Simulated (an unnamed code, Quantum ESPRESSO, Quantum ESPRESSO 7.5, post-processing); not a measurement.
**honeycomb SiGe, 2 layers, AB stacking: capacitance across a vacuum gap**

Aim: potential against charge for honeycomb SiGe, 2 layers, AB stacking facing a metal electrode, and the capacitance that follows.

Main program and level: Quantum ESPRESSO 7.5; plane-wave DFT, PBE, GBRV ultrasoft pseudopotentials (geometry by the unnamed code with PAW datasets; geometry under PBE-D3(BJ)).

This is a report of a sequence of runs, with most program output left out.

## Step 1: The starting structure

The cell holds 4 atoms: 2 Ge and 2 Si. Cell: a = 3.950 Å, b = 3.950 Å, c = 20.460 Å, α = 90.0°, β = 90.0°, γ = 120.0°. It derives from SiGe. Vacuum lies along c.

This sheet is a model structure: its symmetry is held, and its stability is not tested here.

## Step 2: Geometry from the unnamed code

A relaxation in the unnamed code fixes the structure of this slab for the runs on it.

Input file input.yaml:

```yaml
crystal:
  lattice:
    - [3.95, 0.0, 0.0]
    - [-1.975, 3.4208003449, 0.0]
    - [0.0, 0.0, 20.46]
  atoms:
    - { symbol: Ge, position: [0.6666666667, 0.3333333333, 0.3910068426] }
    - { symbol: Si, position: [0.3333333333, 0.6666666667, 0.4193548387] }
    - { symbol: Ge, position: [0.0, 0.0, 0.5806451613] }
    - { symbol: Si, position: [0.6666666667, 0.3333333333, 0.6089931574] }
kpoints:
  mp_grid: { grid: [12, 12, 1] }
hamiltonian:
  xc: pbe
  dispersion: d3bj
scf:
  occupations: { method: fermi_dirac, width: 0.05 }
  convergence: { dr2_threshold: 1.0e-08 }
efield:
  axis: 3
  dipole_correction: true
  ramp_position: 0.97
  ramp_width: 0.04
relax:
  f_tol: 0.01
  cell: { fix: [c, alpha, beta] }
output:
  write_potential: true
  write_density: true
  volumetric_format: npy
```

Command:

```sh
$ dft run input.yaml --threads 4 --pin off --max-ram 8192MiB --backend cpu --events-out ev --progress --plain --runs-dir out
```

Elapsed: 26 s, on 4 threads of Arm Neoverse V1, shared host; peak memory 0.56 GiB.

The steps of the relaxation:

```csv
step,energy less that of the first step (eV),largest force component (eV/Å),pressure (GPa),volume (Å³)
1,0.0000,0.1456,-0.58,276.46
2,-0.0534,0.0870,-0.09,271.50
3,-0.0566,0.0245,0.13,269.02
4,-0.0571,0.0187,0.05,269.63
5,-0.0570,0.0311,-0.02,269.86
6,-0.0572,0.0043,0.01,269.91
7*,-0.0570,0.0043,0.01,269.91
```

Relaxation steps marked * repeat the geometry before them on a plane-wave basis chosen anew for their cell, so energy and pressure can jump there. Relaxation step 5 was tried and not accepted.

```csv
cell as run,before,after,change
a (Å),3.950,3.903,-1.2 %
b (Å),3.950,3.903,-1.2 %
```

The atoms that moved most (Å, along periodic axes as changes of fractional coordinates times the final cell, across vacuum about the mean position):

```csv
atom,dx,dy,dz,length
Si2,0.000,0.000,0.245,0.245
Ge3,0.000,0.000,-0.240,0.240
Si4,0.000,0.000,-0.170,0.170
Ge1,0.000,0.000,0.165,0.165
```

Final coordinates:

```cif
data_structure
_symmetry_space_group_name_H-M 'P 1'
_symmetry_Int_Tables_number 1
_cell_length_a 3.9029
_cell_length_b 3.9029
_cell_length_c 20.4600
_cell_angle_alpha 90.000
_cell_angle_beta 90.000
_cell_angle_gamma 120.000
_cell_volume 269.91
loop_
_atom_site_label
_atom_site_type_symbol
_atom_site_fract_x
_atom_site_fract_y
_atom_site_fract_z
_atom_site_occupancy
Ge1 Ge 0.66667 0.33333 0.39907 1
Si2 Si 0.33333 0.66667 0.43133 1
Ge3 Ge 0.00000 0.00000 0.56890 1
Si4 Si 0.66667 0.33333 0.60070 1
```

Numbers from this step:

- free energy: -9860.2976 eV
- energy at zero smearing: -9860.2955 eV
- smearing term TS: 0.004176 eV
- Fermi energy: -0.9412 eV
- gap by band count: 0.03403 eV
- symmetry operations: 6
- work function of the upper face: 4.764 eV
- work function of the lower face: 4.662 eV
- dipole along the normal: -0.007429 e·Å

## Step 3: Self-consistent run: charge -0.0405 e

ESM with bc3 puts vacuum below and a metal electrode at the cell's upper end, z = c/2, which holds the counter charge and sets the zero of potential. tot_charge counts missing electrons, so a negative value adds electrons. The energies and forces that the log prints for charged cells are not used here.

Level of this step: plane-wave DFT, PBE, GBRV ultrasoft pseudopotentials (Quantum ESPRESSO 7.5).

Input file q0.in:

```
&control
  prefix = 'q0'
  outdir = './out'
  pseudo_dir = './pseudo'
  calculation = 'scf'
  tprnfor = .true.
/
&system
  ibrav = 0
  nat = 4
  ntyp = 2
  ecutwfc = 40
  ecutrho = 200
  occupations = 'smearing'
  smearing = 'fd'
  degauss = 0.004
  assume_isolated = 'esm'
  esm_bc = 'bc3'
  tot_charge = -0.0405
/
&electrons
  conv_thr = 1e-08
  mixing_beta = 0.4
  electron_maxstep = 120
  mixing_mode = 'local-TF'
/
ATOMIC_SPECIES
  Ge  72.6300  ge_pbe_v1.4.uspp.F.UPF
  Si  28.0850  si_pbe_v1.uspp.F.UPF
CELL_PARAMETERS angstrom
  3.90292954085534 -0.00000000000000 -0.00000000000000
  -1.95146477042767 3.38003613156146 -0.00000000000000
  -0.00000000000000 -0.00000000000000 20.46000000000000
ATOMIC_POSITIONS crystal
  Ge  0.666666666667 0.333333333333 0.045812223208
  Si  0.333333333333 0.666666666667 0.078071384838
  Ge  0.000000000000 -0.000000000000 0.215637672075
  Si  0.666666666667 0.333333333333 0.247442908757
K_POINTS automatic
  24 24 1 0 0 0
```

Command:

```sh
$ OMP_NUM_THREADS=1 mpirun -n 4 pw.x -nk 4 -in q0.in > q0.out
```

Numbers from this step:

```
Fermi energy                                                   : -2.498 eV
vacuum line at the lower end of the cell, over the Fermi level : 4.488 eV
slope of the potential above                                   : -0.5525 eV/Å
vacuum line at the upper end of the cell, over the Fermi level : 2.500 eV
```

Electrostatic potential energy of an electron; zero at the Fermi level. Table of potential energy, planar mean by z:

```csv
z (Å),"potential energy, planar mean (eV)"
-10.0,4.49
-9.5,4.49
-9.0,4.49
-8.5,4.49
-8.0,4.49
-7.5,4.49
-7.0,4.49
-6.5,4.49
-6.0,4.49
-5.5,4.49
-5.0,4.49
-4.5,4.49
-4.0,4.49
-3.5,4.49
-3.0,4.48
-2.5,4.48
-2.0,4.47
-1.5,4.43
-1.0,4.28
-0.5,3.70
0.0,1.59
0.5,-4.58
1.0,-10.1
1.5,-11.8
2.0,-5.12
2.5,1.30
3.0,2.97
3.5,1.20
4.0,-5.01
4.5,-10.5
5.0,-11.7
5.5,-4.62
6.0,1.62
6.5,3.60
7.0,4.01
7.5,3.93
8.0,3.71
8.5,3.45
9.0,3.18
9.5,2.90
10.0,2.62
```

The run needed 26 iterations to bring the estimated error under 1e-08 Ry.

Inside the slab this potential holds the local part of the pseudopotentials, which can be repulsive at the nuclei; only its value in the vacuum has a meaning of its own.

Gauss's law asks for a slope of 180.95 q/A = -0.556 eV/Å in the gap; the run gives -0.553.

## Step 4: SCF with pw.x: charge -0.0203 e

The charge is stepped; where the run before has converged, its density is the start.

q1.in, as its differences from the input of step 3:

```diff
@@ -1,3 +1,3 @@
 &control
-  prefix = 'q0'
+  prefix = 'q1'
   outdir = './out'
@@ -18,3 +18,3 @@
   esm_bc = 'bc3'
-  tot_charge = -0.0405
+  tot_charge = -0.0203
 /
@@ -25,2 +25,3 @@
   mixing_mode = 'local-TF'
+  startingpot = 'file'
 /
```

Command:

```sh
$ cp -r out/q0.save out/q1.save
$ OMP_NUM_THREADS=1 mpirun -n 4 pw.x -nk 4 -in q1.in > q1.out
```

Read from the output:

| Property | Result |
| --- | --- |
| Fermi energy | -3.559 eV |
| vacuum line at the lower end of the cell, over the Fermi level | 4.517 eV |
| slope of the potential above | -0.2767 eV/Å |
| vacuum line at the upper end of the cell, over the Fermi level | 3.560 eV |

The electrode's potential over the Fermi level goes from 2.500 to 3.560 eV, the far face's from 4.488 to 4.517 eV.

## Step 5: Ground state

q2.in, as its differences from the input of step 4:

```diff
@@ -1,3 +1,3 @@
 &control
-  prefix = 'q1'
+  prefix = 'q2'
   outdir = './out'
@@ -18,3 +18,3 @@
   esm_bc = 'bc3'
-  tot_charge = -0.0203
+  tot_charge = 0.0
 /
```

Command:

```sh
$ cp -r out/q1.save out/q2.save
$ OMP_NUM_THREADS=1 mpirun -n 4 pw.x -nk 4 -in q2.in > q2.out
```

This step gave:

| Quantity | Value |
| --- | --- |
| Fermi energy | -4.651 eV |
| vacuum line at the lower end of the cell, over the Fermi level | 4.552 eV |
| slope of the potential above | 6.03e-4 eV/Å |
| vacuum line at the upper end of the cell, over the Fermi level | 4.651 eV |

The run needed 27 iterations to bring the estimated error under 1e-08 Ry.

The electrode's potential over the Fermi level goes from 3.560 to 4.651 eV, the far face's from 4.517 to 4.552 eV.

## Step 6: SCF with pw.x: charge 0.0203 e

q3.in, as its differences from the input of step 5:

```diff
@@ -1,3 +1,3 @@
 &control
-  prefix = 'q2'
+  prefix = 'q3'
   outdir = './out'
@@ -18,3 +18,3 @@
   esm_bc = 'bc3'
-  tot_charge = 0.0
+  tot_charge = 0.0203
 /
```

Command:

```sh
$ cp -r out/q2.save out/q3.save
$ OMP_NUM_THREADS=1 mpirun -n 4 pw.x -nk 4 -in q3.in > q3.out
```

Numbers from this step:

```
Fermi energy                                                   : -5.762 eV
vacuum line at the lower end of the cell, over the Fermi level : 4.594 eV
slope of the potential above                                   : 0.2780 eV/Å
vacuum line at the upper end of the cell, over the Fermi level : 5.761 eV
```

The electrode's potential over the Fermi level goes from 4.651 to 5.761 eV, the far face's from 4.552 to 4.594 eV.

## Step 7: Ground state: charge 0.0405 e

q4.in, as its differences from the input of step 6:

```diff
@@ -1,3 +1,3 @@
 &control
-  prefix = 'q3'
+  prefix = 'q4'
   outdir = './out'
@@ -18,3 +18,3 @@
   esm_bc = 'bc3'
-  tot_charge = 0.0203
+  tot_charge = 0.0405
 /
```

Command:

```sh
$ cp -r out/q3.save out/q4.save
$ OMP_NUM_THREADS=1 mpirun -n 4 pw.x -nk 4 -in q4.in > q4.out
```

Read from the output:

```
Fermi energy                                                   : -6.873 eV
vacuum line at the lower end of the cell, over the Fermi level : 4.628 eV
slope of the potential above                                   : 0.5541 eV/Å
vacuum line at the upper end of the cell, over the Fermi level : 6.872 eV
```

The electrode's potential over the Fermi level goes from 5.761 to 6.872 eV, the far face's from 4.594 to 4.628 eV.

## Step 8: Ground state: charge 0.0811 e

q5.in, as its differences from the input of step 7:

```diff
@@ -1,3 +1,3 @@
 &control
-  prefix = 'q4'
+  prefix = 'q5'
   outdir = './out'
@@ -18,3 +18,3 @@
   esm_bc = 'bc3'
-  tot_charge = 0.0405
+  tot_charge = 0.0811
 /
```

Command:

```sh
$ cp -r out/q4.save out/q5.save
$ OMP_NUM_THREADS=1 mpirun -n 4 pw.x -nk 4 -in q5.in > q5.out
```

Numbers from this step:

| Quantity | Value |
| --- | --- |
| Fermi energy | -9.110 eV |
| vacuum line at the lower end of the cell, over the Fermi level | 4.670 eV |
| slope of the potential above | 1.109 eV/Å |
| vacuum line at the upper end of the cell, over the Fermi level | 9.108 eV |

The electrode's potential over the Fermi level goes from 6.872 to 9.108 eV, the far face's from 4.628 to 4.670 eV.

Gauss's law asks for a slope of 180.95 q/A = 1.112 eV/Å in the gap; the run gives 1.109.

Each curve counts from the Fermi level of its own run.

The runs together. The potential energy by z:

```csv
z (Å),potential at -0.0405 e (eV),potential at -0.0203 e (eV),potential at 0 e (eV),potential at 0.0203 e (eV),potential at 0.0405 e (eV),potential at 0.0811 e (eV)
-10,4.49,4.52,4.55,4.59,4.63,4.67
-9,4.49,4.52,4.55,4.59,4.63,4.67
-8,4.49,4.52,4.55,4.59,4.63,4.67
-7,4.49,4.52,4.55,4.59,4.63,4.67
-6,4.49,4.52,4.55,4.59,4.63,4.67
-5,4.49,4.52,4.55,4.59,4.63,4.67
-4,4.49,4.52,4.55,4.59,4.63,4.67
-3,4.48,4.51,4.55,4.59,4.63,4.67
-2,4.47,4.50,4.54,4.58,4.61,4.65
-1,4.28,4.30,4.34,4.38,4.42,4.46
0,1.59,1.62,1.65,1.69,1.73,1.76
1,-10.1,-10.1,-10.0,-9.99,-9.96,-9.92
2,-5.12,-5.09,-5.06,-5.02,-4.99,-4.95
3,2.97,3.00,3.04,3.08,3.12,3.17
4,-5.01,-4.97,-4.92,-4.88,-4.83,-4.78
5,-11.7,-11.6,-11.6,-11.5,-11.5,-11.4
6,1.62,1.68,1.74,1.82,1.89,2.00
7,4.01,4.21,4.43,4.67,4.91,5.38
8,3.71,4.16,4.64,5.13,5.62,6.62
9,3.18,3.90,4.65,5.42,6.19,7.74
10,2.62,3.62,4.65,5.70,6.75,8.86
```

## Step 9: Potential against charge, and the capacitance

Numbers from this step:

```
mean capacitance (straight-line fit) : 2.231 μF/cm²
effective gap ε₀/C                   : 3.969 Å
```

Electrode's potential less the Fermi level against charge of the slab:

```csv
charge of the slab (1e13 e/cm²),electrode's potential less the Fermi level (eV)
-3.07,2.50
-1.54,3.56
0.00,4.65
1.54,5.76
3.07,6.87
6.15,9.11
```

The differential capacitance by charge of the slab:

```csv
charge of the slab (1e13 e/cm²),differential capacitance (μF/cm²)
-2.30,2.31
-0.77,2.26
0.77,2.22
2.30,2.21
4.61,2.21
```

## Step 10: Self-consistent run: between two electrodes with a field of 0.004 Ry/bohr

bc2 puts electrodes at both ends of the cell; esm_efield times the cell length sets the bias between them, and the slab stays neutral.

Input file bc2.in:

```
&control
  prefix = 'bc2'
  outdir = './out'
  pseudo_dir = './pseudo'
  calculation = 'scf'
  tprnfor = .true.
/
&system
  ibrav = 0
  nat = 4
  ntyp = 2
  ecutwfc = 40
  ecutrho = 200
  occupations = 'smearing'
  smearing = 'fd'
  degauss = 0.004
  assume_isolated = 'esm'
  esm_bc = 'bc2'
  esm_efield = 0.004
/
&electrons
  conv_thr = 1e-07
  mixing_beta = 0.4
  electron_maxstep = 120
  mixing_mode = 'local-TF'
/
ATOMIC_SPECIES
  Ge  72.6300  ge_pbe_v1.4.uspp.F.UPF
  Si  28.0850  si_pbe_v1.uspp.F.UPF
CELL_PARAMETERS angstrom
  3.90292954085534 -0.00000000000000 -0.00000000000000
  -1.95146477042767 3.38003613156146 -0.00000000000000
  -0.00000000000000 -0.00000000000000 20.46000000000000
ATOMIC_POSITIONS crystal
  Ge  0.666666666667 0.333333333333 -0.100815342774
  Si  0.333333333333 0.666666666667 -0.068556181144
  Ge  0.000000000000 -0.000000000000 0.069010106093
  Si  0.666666666667 0.333333333333 0.100815342774
K_POINTS automatic
  24 24 1 0 0 0
```

Command:

```sh
$ OMP_NUM_THREADS=1 mpirun -n 4 pw.x -nk 4 -in bc2.in > bc2.out
```

This step gave:

- Fermi energy: -3.552 eV
- slope of the potential below: -0.1617 eV/Å
- vacuum line at the lower end of the cell, over the Fermi level: 5.656 eV
- slope of the potential above: -0.1616 eV/Å
- vacuum line at the upper end of the cell, over the Fermi level: 3.552 eV

Electrostatic potential energy of an electron; zero at the Fermi level. The potential energy, planar mean by z:

z (Å), potential energy, planar mean (eV) and a bar from the least value:
```
      -10        5.6 ##############################
       -9        5.5 ##############################
       -8        5.3 #############################
       -7        5.1 #############################
       -6        5.0 #############################
       -5        4.8 #############################
       -4        4.5 ############################
       -3        1.6 #######################
       -2      -10.0 ###
       -1       -5.1 ###########
        0        3.1 ##########################
        1       -5.0 ###########
        2      -11.5 
        3        1.7 #######################
        4        4.3 ############################
        5        4.4 ############################
        6        4.2 ############################
        7        4.1 ###########################
        8        3.9 ###########################
        9        3.8 ###########################
       10        3.6 ##########################
```

The set field of 0.103 V/Å over 20.5 Å is a bias of 2.10 V; the two ends of the cell differ by 2.10 eV. The slope in the vacuum is 0.162 eV/Å in size, more than the set field, because the slab carries little of the drop.

## Step 11: Ground state, with ecutwfc = 32, ecutrho = 256 and K_POINTS = [12, 12, 1]

How much does a setting matter? One run is repeated with a change.

q3.w0.in, as its differences from the input of step 6:

```diff
@@ -1,3 +1,3 @@
 &control
-  prefix = 'q3'
+  prefix = 'q3.w0'
   outdir = './out'
@@ -11,4 +11,4 @@
   ntyp = 2
-  ecutwfc = 40
-  ecutrho = 200
+  ecutwfc = 32
+  ecutrho = 256
   occupations = 'smearing'
@@ -25,3 +25,2 @@
   mixing_mode = 'local-TF'
-  startingpot = 'file'
 /
@@ -40,2 +39,2 @@
 K_POINTS automatic
-  24 24 1 0 0 0
+  12 12 1 0 0 0
```

Command:

```sh
$ OMP_NUM_THREADS=1 mpirun -n 4 pw.x -nk 4 -in q3.w0.in > q3.w0.out
```

The changed values were drawn from a wide range, not chosen for quality; the comparison shows what they did here together.

Beside the run it was changed from:

```csv
quantity,this run,unchanged run,difference
"vacuum line at the upper end of the cell, over the Fermi level (eV)",5.848,5.761,0.087
"vacuum line at the lower end of the cell, over the Fermi level (eV)",4.681,4.594,0.086
SCF iterations,23,22,
```

This run starts from superposed atoms, the unchanged one from a saved density, so their iteration counts don't compare.

Levels move by up to 87 meV, so the change matters at the level of the results.

## Step 12: Ground state, with smear = 40

Another try, with an input changed as a hurried user might.

q3.bad.in, as its differences from the input of step 6:

```diff
@@ -1,3 +1,3 @@
 &control
-  prefix = 'q3'
+  prefix = 'q3.bad'
   outdir = './out'
@@ -19,2 +19,3 @@
   tot_charge = 0.0203
+  smear = 40
 /
@@ -23,5 +24,4 @@
   mixing_beta = 0.4
-  electron_maxstep = 120
+  electron_maxstep = 100
   mixing_mode = 'local-TF'
-  startingpot = 'file'
 /
```

Command:

```sh
$ OMP_NUM_THREADS=1 mpirun -n 4 pw.x -nk 4 -in q3.bad.in > q3.bad.out
```

The program refused the input before any cycle.

The program's message: “Error in routine  read_namelists (1): bad line in namelist &system: "  smear = 40" (error could be in the previous line)”

A key was misspelt on purpose.

The message: “read_namelists (1): bad line in namelist &system: " smear = 40" (error could be in the previous line)”. The namelist reader stops at a key that the namelist doesn't hold; the line has to be put right or, where the proper key already stands in the input, deleted.

## Step 13: A check by hand

Between the smallest and the largest positive charge, Δq = 0.0608 e on A = 13.192 Å² and ΔV = 3.346 V. C = Δq/(A ΔV) = 1.3773e-03 e/(V Å²) = 2.21 µF/cm² (1 e/Å² = 1602 µC/cm²). A plate capacitor with that value has a gap of ε₀/C = 8.854/2.21 = 4.01 Å.

## Step 14: Outcome

- mean capacitance: 2.23 μF/cm²
- effective gap ε₀/C: 3.97 Å
- top atoms to the electrode: 5.17 Å
- work function of the neutral slab (potential of zero charge against vacuum): 4.65 eV

**Reading.** Across 5.2 Å of vacuum the capacitance comes to 2.23 μF/cm² (PBE, GBRV ultrasoft). The effective gap is 1.20 Å shorter than the distance from the top atoms, because the added charge sits in front of them, which here outweighs the slab's own density of states in series. The far face's work function moves by 0.18 eV over the series, the shift of the Fermi level through the slab's own bands. The differential capacitance goes from 2.31 µF/cm² on the electron side to 2.21 µF/cm² on the hole side. The ions are fixed at the PBE-D3(BJ) geometry, so no force or energy of the charged cells enters. The mesh and the smearing resolve small carrier pockets only roughly.

[Logs are printed without paths, hosts, clocks, repeated set-up lines and the standing remarks that a program may print on its own settings, such as how far it seeks lower states.]

[Hosts, paths, dates, database ids (printed as entryN), source tags and the programs' standing remarks are cut or masked in the printed files.]

[Maps of the electrostatic potential energy from the unnamed code leave out the sawtooth potential of an applied field or a dipole correction, so their vacuum need not be flat; planar profiles and work functions include it.]
